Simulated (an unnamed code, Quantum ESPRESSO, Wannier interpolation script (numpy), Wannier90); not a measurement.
# Turning the moments of 1T FeS2 monolayer, part 2 of 2

The moments of 1T FeS2 monolayer are set along different axes. Does the Hall vector follow them, and does its size change?

unnamed code; PBE, plane waves, spinors with spin–orbit coupling; Wannier interpolation.

So far. Step 4 (Self-consistent run, the unnamed code): The run ends ferromagnetic, in the typed pattern. Step 5 (Topological invariants): The lowest 28 bands and the next ones touch, or come too close for this mesh to tell, so no index of the whole zone is read.

## Step 7: Interpolation on dense meshes

Level of this step: Wannier interpolation of PBE plane-wave DFT on spinors with spin-orbit coupling, norm-conserving fully relativistic potentials; rigid bands, intrinsic parts; majority spin along the axis (Wannier interpolation script (numpy)).

Now the model is summed over the zone. Several meshes show the convergence; the finer ones use the symmetry of the state to skip equivalent points.

A script picks the subspace from the projections, lowers the spread by a short descent, and takes spin and orbital operators from the orthonormalised projections. Pairs of states closer than 0.02 eV are damped in the spin and orbital sums (the key broadening serves the optics alone). Meshes are rounded to multiples of the Wannier mesh, and the results are averaged over the point group, which imposes its zeros and equalities. The tops of the windows are set anew from the energies on the Wannier mesh. The cell holds 15.7 Å along the normal, vacuum included. Logs give S/cm of that cell; tables and results give the sheet's conductance, and components with a current or field along the normal have no meaning. The axis is that of the majority spin, which the programs print as a positive magnetization.

berry.in reads:

```
seed = w
model = projections
fermi_energy = -0.23876
temperature = 100
threads = 4
electrons = 20
moments = 0.000 -0.000 1.633  0.000 0.000 0.084  0.000 -0.000 0.084
meshes = 60 60 1  125 125 1  190 190 1
reduce_mesh = true
outer_window = -15.36 11.72
frozen_window = -15.36 2.76
subspace_iterations = 15
spread_steps = 150
start = atomic
broadening = 0.2
plane = -0.5 -0.5 -0.0  1 0 0  0 1 0
plane_points = 61
node_window = 0.2
node_mesh = 14
tight_binding_limit = true
bands_file = bands.tsv
path = 0 0 0  0.5 -0 -0  0.33333333 0.33333333 -0  0 0 0
check_window = 1.5
```

The run is started by

```console
$ python berry.py berry.in
```

Numbers of over 12 decimals in the logs are rounded to 6 here.

Output:

```text
Wannier interpolation of Berry-phase quantities

 bands 58, functions 28, k-points 25 (5 5 1), neighbours 8
 states in the outer window: 46 to 49; frozen: 26 to 26
 subspace: Omega_I = 28.0801 A^2 after 15 iterations; least singular value of the projections 1.89e-01; spread descent 150 steps; share on the trial orbitals 0.9737
 total spread 34.1698 A^2
   n      centre (A)                     spread (A^2)
   1    0.0000    0.0000    7.8700     4.2012
   2   -0.0008    0.0007    7.8700     4.4392
   3    0.0000    0.0000    7.8700     0.5851
   4    0.0000    0.0000    7.8700     0.7020
   5    0.0000    0.0000    7.8700     0.5950
   6    0.0000    0.0000    7.8700     0.6650
[...]
sums are averaged over 12 operations of the point group (6 with time reversal)
 Fermi level of the model for 20 electrons at 100 K: -0.2298 eV (+9 meV from the typed one)

 bands on the path within 1.5 eV of the Fermi level: miss against the run's own, r.m.s. 17.0 meV, largest 60 meV (615 levels)
 model ready after 3 s

 anomalous Hall conductivity at the Fermi level (S/cm)
   mesh            T = 0: yz          zx          xy    |  T: yz          zx          xy       seconds   points summed
   60   60    1          0.0         0.0       -97.4  |         0.0         0.0       -99.8       1.2      3600
  125  125    1          0.0         0.0       -93.8  |         0.0         0.0       -97.0       0.6      1625
  190  190    1          0.0         0.0       -94.1  |         0.0         0.0       -97.7       1.1      3500
 mesh 60 60 1: spin Hall z:xy x:yz y:zx      54.5      -3.5      -2.4; orbital    -368.2     -61.4    1039.6; Nernst   0.000   0.000   0.168
 mesh 125 125 1: spin Hall z:xy x:yz y:zx      53.9      -3.5      -2.4; orbital    -364.6     -61.6    1034.9; Nernst   0.000   0.000   0.143
 mesh 190 190 1: spin Hall z:xy x:yz y:zx      54.3      -3.5      -2.4; orbital    -363.7     -61.6    1035.3; Nernst   0.000   0.000   0.144
 without the off-diagonal position elements, mesh 125 125 1, at T:         0.0         0.0       -96.4
 largest part removed by the averaging on the shifted mesh 60 60 1 (noise of model and mesh): ahc 0, shc 0, ohc 5

 at the Fermi level, T = 100 K: states below 20.000, density of states 1.892 /eV a cell
 anomalous Nernst conductivity yz zx xy (A/(m K)):     0.000     0.000     0.144
 plasma energies xx yy zz (eV):    1.002    1.002    0.000
 spin moment of the model (muB):    0.000    0.000    1.867
 orbital moment about the atoms (muB):   0.0000   0.0000   0.0454
 spin Hall conductivity ((hbar/e) S/cm); rows current, columns field
   x       -17.0        0.0        0.0
             0.0       17.0       -3.5
             0.0        2.4        0.0
   y         0.0       17.0        3.5
            17.0        0.0        0.0
            -2.4        0.0        0.0
   z         0.0       54.3        0.0
           -54.3        0.0        0.0
             0.0        0.0        0.0
 orbital (atom-centred) Hall conductivity ((hbar/e) S/cm); rows current, columns field
   x       280.2        0.0        0.0
             0.0     -280.2      -61.6
             0.0    -1035.3        0.0
   y         0.0     -280.2       61.6
          -280.2        0.0        0.0
          1035.3        0.0        0.0
   z         0.0     -363.7        0.0
           363.7        0.0        0.0
             0.0        0.0        0.0
[...]
curvature map on 61 x 61 points: largest |Omega| x y z (A^2)        0.2        0.2       43.1

 touching points of neighbouring bands within 0.2 eV: 0 found (0 s; the search isn't exhaustive)
    k (fractional)              lower band  E-EF (eV)  Chern number

 done after 8 s
```

Wall time 8.6 s (4 threads of Arm Neoverse V2, shared host); peak memory 0.15 GiB; 19 s of CPU time.

The model follows the run's bands within 1.5 eV of the Fermi energy to 17 meV r.m.s. and 60 meV at worst, inside the 50 and 400 meV that were set as limits.

On the meshes from coarse to fine the Hall conductance at 100 K reads -0.405, -0.394 and -0.397 e²/h. The last step changes it by under 1 %, so at the Fermi energy the sum has settled for this model.

On the meshes from coarse to fine the spin Hall component z:xy at 100 K reads 0.221, 0.219 and 0.221 (hbar/e) e²/h. The last step changes it by under 1 %, so at the Fermi energy the sum has settled for this model.

T = 100 K, mesh [190, 190, 1]. Table of anomalous Hall conductivity, xy by shift of the Fermi energy, zero at the neutral filling:

shift of the Fermi energy (eV), anomalous Hall conductivity, xy (e²/h) and a bar from the least value:
```
    -1.50       1.09 ##############################
    -1.35       0.57 #########################
    -1.20       0.34 ######################
    -1.05       0.26 #####################
    -0.95       0.09 ####################
    -0.80       0.02 ###################
    -0.65      -0.03 ##################
    -0.50       1.01 #############################
    -0.35      -0.03 ##################
    -0.20      -0.16 #################
    -0.05      -0.30 ################
     0.00      -0.40 ###############
     0.05      -0.54 #############
     0.20       0.09 ####################
     0.35      -1.79 
     0.50       0.13 ####################
     0.65       0.00 ###################
     0.80       0.00 ###################
     0.95       0.01 ###################
     1.05      -0.01 ###################
     1.20       0.04 ###################
     1.35       0.01 ###################
     1.50      -0.41 ##############
```

T = 100 K, mesh [190, 190, 1]. The spin Hall conductivity, z:xy by shift of the Fermi energy, zero at the neutral filling:

```
shift of the Fermi energy (eV)  spin Hall conductivity, z:xy ((hbar/e) e²/h)
                         -1.50                                         0.113
                         -1.35                                        -0.051
                         -1.20                                        -0.045
                         -1.05                                        -0.016
                         -0.95                                         -0.03
                         -0.80                                        -0.038
                         -0.65                                        -0.056
                         -0.50                                        -0.408
                         -0.35                                        -0.041
                         -0.20                                         0.042
                         -0.05                                         0.153
                          0.00                                         0.221
                          0.05                                         0.319
                          0.20                                         0.042
                          0.35                                        -0.773
                          0.50                                          0.07
                          0.65                                         -0.01
                          0.80                                        -0.009
                          0.95                                        -0.011
                          1.05                                        -0.002
                          1.20                                        -0.018
                          1.35                                         0.003
                          1.50                                         0.042
```

## Step 8: The state with spin–orbit coupling, the unnamed code

The moments are set along another axis, and the chain is run anew.

Starting order: parallel moments, majority spin along (1.00, 0.00, 0.00).

input.yaml reads:

```yaml
crystal:
  lattice:
    - [3.199383901, 0.0, 0.0]
    - [-1.5996919505, 2.7707477348, 0.0]
    - [0.0, 0.0, 15.74]
  atoms:
    - { symbol: Fe, position: [0.0, 0.0, 0.5], spin: 4.0, spin_axis: [1.0, 0.0, 0.0] }
    - { symbol: S, position: [0.3333333333, 0.6666666667, 0.5845316685] }
    - { symbol: S, position: [0.6666666667, 0.3333333333, 0.4154683315] }
kpoints:
  mp_grid: { grid: [8, 8, 1] }
  band_path:
    path:
      - [0.0, 0.0, 0.0]
      - [0.5, 0.0, 0.0]
      - [0.3333333333, 0.3333333333, 0.0]
      - [0.0, 0.0, 0.0]
    npoints: 15
scf:
  occupations: { method: fermi_dirac, width: 0.05 }
  n_extra_bands: 10
  max_iter: 120
hamiltonian:
  xc: pbe
  pseudopotentials: { kind: nc_fr }
magnetization:
  noncollinear: true
  spin_orbit: true
basis:
  ecutwfc: 980.0
output:
  write_bands: true
  eigenvalues: true
checkpoint:
  write: ck
```

The run is started by

```console
$ dft run input.yaml --threads 4 --pin off --max-ram 10240MiB --backend cpu --events-out ev --progress --plain --runs-dir out
```

Output:

```text
[...]
Crystal: 3 atoms, lattice volume = 139.530 Å³
Basis set: ecut = 980 eV, 9723 PW (Γ)
Bands: 38, of which v1, the nominal top of the filled ones, is band 28 counted from 1 (27 counted from 0)
Symmetry: 4 space group operations
[...]
k-points: 21 of 64
Projection manifold: j_resolved (fully-relativistic pseudo-atomic orbitals)
[...]
k-point 0: bands = [... 24 lower, -1.1168, -0.3564, -0.1001, -0.1000, 0.0209, 0.0209, 1.8828, 1.8829, ... 6 higher]
  k-point 1: bands = [... 24 lower, -1.4783, -0.7265, -0.6679, -0.2118, 0.2058, 0.2234, 1.0613, 1.7106, ... 6 higher]
  k-point 2: bands = [... 24 lower, -1.5804, -1.2941, -0.9771, -0.7240, 0.2224, 0.2826, 0.4599, 1.2755, ... 6 higher]
  k-point 20: bands = [... 24 lower, -2.1890, -1.9700, -1.3476, -0.3834, -0.0960, 0.1052, 0.2087, 1.0077, ... 6 higher]
[key lines of the parts left out:]
SCF converged after 19 iterations
Magnetization: |M| = 1.8219 μB,  M = (+1.8219, +0.0000, -0.0000) μB
Free energy (F): -4011.566706 eV
Fermi energy:    -0.237881 eV
```

It took 69 s on 4 threads; peak memory 1.7 GiB; 4.5 min of CPU time.

Numbers from this step:

```
Fermi energy  : -0.2379 eV
magnetization : 1.822 μB
```

The run ends ferromagnetic, in the typed pattern.

## Step 9: Wannier functions

The Wannier step is made anew for this run.

Trial orbitals: Fe 4s, Fe 3d, S 3s and S 3p (28 spinor functions). The windows are counted from the Fermi energy of the run before: outer to 12.0 eV above it, frozen to 3.0 eV.

input.yaml, the sections that differ from step 8:

```yaml
kpoints:
  mp_grid: { grid: [8, 8, 1] }
checkpoint:
  read: ck
  post_process_only: true
output:
  wannier:
    kmesh: [5, 5, 1]
    projections:
      - { species: Fe, l: s, shell: 4 }
      - { species: Fe, l: d, shell: 3 }
      - { species: S, l: s, shell: 3 }
      - { species: S, l: p, shell: 3 }
    seedname: w
    disentanglement:
      window: [-15.36, 11.75]
      frozen_window: [-15.36, 2.76]
      conv_tol: 1.0e-07
      mix: 1.0
    minimise: true
    conv_tol: 1.0e-05
    max_iter: 1500
    write_tb: true
    ahc: { kmesh: [15, 15, 1], sigma_tolerance_s_per_cm: 25.0 }
# crystal, scf, hamiltonian, magnetization, basis: as in step 8
```

Output:

```text
[...]
Crystal: 3 atoms, lattice volume = 139.530 Å³
Basis set: ecut = 980 eV, 9723 PW (Γ)
Bands: 38, of which v1, the nominal top of the filled ones, is band 28 counted from 1 (27 counted from 0)
Symmetry: 4 space group operations
[...]
k-points: 21 of 64
Projection manifold: j_resolved (fully-relativistic pseudo-atomic orbitals)
[...]
--- Band table (eV; the first three rows and the last of 21) ---
  k-point 0: bands = [... 24 lower, -1.1168, -0.3564, -0.1001, -0.1000, 0.0209, 0.0209, 1.8828, 1.8829, ... 6 higher]
  k-point 1: bands = [... 24 lower, -1.4783, -0.7265, -0.6679, -0.2118, 0.2058, 0.2234, 1.0613, 1.7106, ... 6 higher]
  k-point 2: bands = [... 24 lower, -1.5804, -1.2941, -0.9771, -0.7240, 0.2224, 0.2826, 0.4599, 1.2755, ... 6 higher]
  k-point 20: bands = [... 24 lower, -2.1890, -1.9700, -1.3476, -0.3834, -0.0960, 0.1052, 0.2087, 1.0077, ... 6 higher]
[...]
[key lines of the parts left out:]
Magnetization: |M| = 1.8219 μB,  M = (+1.8219, -0.0000, -0.0000) μB
Free energy (F): -4011.566706 eV
Fermi energy:    -0.237881 eV
```

It took 69 s on 4 threads; peak memory 1.4 GiB.

This step gave:

| Property | Result |
| --- | --- |
| gauge-invariant spread | 25.76 Å² |
| total spread | 31.67 Å² |
| line searches of the spread | 32 |
| subspace iterations | 744 |

The run warns that some states missed the solver's threshold; the test on the path below shows whether that reached the model.

## Step 10: Interpolation on dense meshes

The script again builds its own model from the overlaps and sums it.

berry.in: that of step 7 with these lines changed.

```diff
@@ -2,3 +2,3 @@
 model = projections
-fermi_energy = -0.23876
+fermi_energy = -0.23788
 temperature = 100
@@ -6,3 +6,3 @@
 electrons = 20
-moments = 0.000 -0.000 1.633  0.000 0.000 0.084  0.000 -0.000 0.084
+moments = 1.634 -0.000 -0.000  0.084 0.000 -0.000  0.084 -0.000 -0.000
 meshes = 60 60 1  125 125 1  190 190 1
```

The run is started by

```console
$ python berry.py berry.in
```

Output:

```text
Wannier interpolation of Berry-phase quantities

 bands 58, functions 28, k-points 25 (5 5 1), neighbours 8
 states in the outer window: 46 to 49; frozen: 26 to 26
 subspace: Omega_I = 28.0796 A^2 after 15 iterations; least singular value of the projections 1.89e-01; spread descent 146 steps; share on the trial orbitals 0.9737
 total spread 33.9279 A^2
   n      centre (A)                     spread (A^2)
   1    0.0000    0.0000    7.8700     4.3041
   2    0.0000    0.0000    7.8700     4.3043
   3    0.0000    0.0000    7.8700     0.6435
   4    0.0000    0.0000    7.8700     0.6435
   5    0.0000    0.0000    7.8700     0.6293
   6    0.0000    0.0000    7.8700     0.6293
[...]
sums are averaged over 4 operations of the point group (0 with time reversal)
 Fermi level of the model for 20 electrons at 100 K: -0.2247 eV (+13 meV from the typed one)

 bands on the path within 1.5 eV of the Fermi level: miss against the run's own, r.m.s. 22.5 meV, largest 86 meV (614 levels)
 model ready after 4 s

 anomalous Hall conductivity at the Fermi level (S/cm)
   mesh            T = 0: yz          zx          xy    |  T: yz          zx          xy       seconds   points summed
   60   60    1         -0.1         0.0         0.0  |        -0.1         0.0         0.0       1.2      3600
  125  125    1          0.0         0.0         0.0  |         0.0         0.0         0.0       1.4      4225
  190  190    1          0.0         0.0         0.0  |         0.0         0.0         0.0       3.1      9525
 mesh 60 60 1: spin Hall z:xy x:yz y:zx     -16.1      -0.4      -1.8; orbital    -343.7     -61.0    1042.5; Nernst  -0.002   0.000   0.000
 mesh 125 125 1: spin Hall z:xy x:yz y:zx     -16.3      -0.3      -1.8; orbital    -346.0     -61.1    1042.3; Nernst  -0.002   0.000   0.000
 mesh 190 190 1: spin Hall z:xy x:yz y:zx     -16.3      -0.3      -1.8; orbital    -346.0     -61.0    1042.8; Nernst  -0.002   0.000   0.000
 without the off-diagonal position elements, mesh 125 125 1, at T:         0.1         0.0         0.0
 largest part removed by the averaging on the shifted mesh 60 60 1 (noise of model and mesh): ahc 0, shc 0, ohc 1

 at the Fermi level, T = 100 K: states below 20.000, density of states 1.816 /eV a cell
 anomalous Nernst conductivity yz zx xy (A/(m K)):    -0.002     0.000     0.000
 plasma energies xx yy zz (eV):    0.990    0.992    0.000
 spin moment of the model (muB):    1.860    0.000    0.000
 orbital moment about the atoms (muB):   0.0589   0.0000   0.0000
 spin Hall conductivity ((hbar/e) S/cm); rows current, columns field
   x         1.5        0.0        0.0
             0.0       -1.1       -0.3
             0.0        0.1        0.0
   y         0.0       17.7        3.4
            17.6        0.0        0.0
            -1.8        0.0        0.0
   z         0.0      -16.3        0.0
            15.9        0.0        0.0
            -0.1        0.0        0.0
 orbital (atom-centred) Hall conductivity ((hbar/e) S/cm); rows current, columns field
   x       279.6        0.0        0.0
             0.0     -279.6      -61.0
             0.0    -1044.2       -0.3
   y         0.0     -277.7       60.9
          -277.0        0.0        0.0
          1042.8        0.0        0.0
   z         0.0     -346.0        0.3
           322.8        0.0        0.0
           -10.6        0.0        0.0
[...]
curvature map on 61 x 61 points: largest |Omega| x y z (A^2)        0.3        0.1        2.9

 touching points of neighbouring bands within 0.2 eV: 1 found (0 s; the search isn't exhaustive)
    k (fractional)              lower band  E-EF (eV)  Chern number
   0.0000   0.0014   0.0000       19       0.125 line or unresolved

 done after 12 s
```

The job ended after 12 s (4 threads; peak memory 0.15 GiB).

The model follows the run's bands within 1.5 eV of the Fermi energy to 23 meV r.m.s. and 86 meV at worst, inside the 50 and 400 meV that were set as limits.

The magnetic point group allows no Hall current in the plane, so the Hall and Nernst sums vanish at every filling.

## Step 11: Side by side

```
                          run  Hall conductance, xy (e²/h)  Nernst conductance, xy (nA/K)  miss along the path near the Fermi energy, r.m.s. (eV)  core-minutes
spin along (0.00, 0.00, 1.00)                       -0.397                          0.227                                                  0.0170           6.4
spin along (1.00, 0.00, 0.00)                            0                              0                                                  0.0225          10.0
```

## Step 12: Results

| Property | Result |
| --- | --- |
| Hall conductance, xy, spin along (0.00, 0.00, 1.00) | -0.397 e²/h |
| Hall conductance, xy, spin along (1.00, 0.00, 0.00) | 0 e²/h |

**Reading.** The sheet's Hall conductance is -0.397 e²/h with the spin along the normal and 0 e²/h with it in the plane, where the symmetry of this direction forbids it at every filling. The free energy is lowest for spin along (1.00, 0.00, 0.00), by 0.42 meV a cell; on these meshes that difference is a rough guide at best. Only the intrinsic part is computed; wherever there are carriers, scattering adds side-jump and skew parts of either sign. The typed magnetic state was kept; it was not shown to be the lowest, and a real sample may order otherwise.

[Logs and program files are shortened in this print: banners, set-up blocks, solver, clock and traceback lines can be left out without a mark of their own.]

[Logs are printed without paths, hosts, clocks, repeated set-up lines and the standing remarks that a program may print on its own settings, such as how far it seeks lower states.]

[Hosts, paths, dates, database ids (printed as entryN), source tags and the programs' standing remarks are cut or masked in the printed files.]

[Where a cell is said to come from a database of computed structures, the database is the Materials Project.]

[Lattice constants of own cells that a recipe calls measured were typed without a cited source.]

[This study's Quantum ESPRESSO runs used version 7.5.]
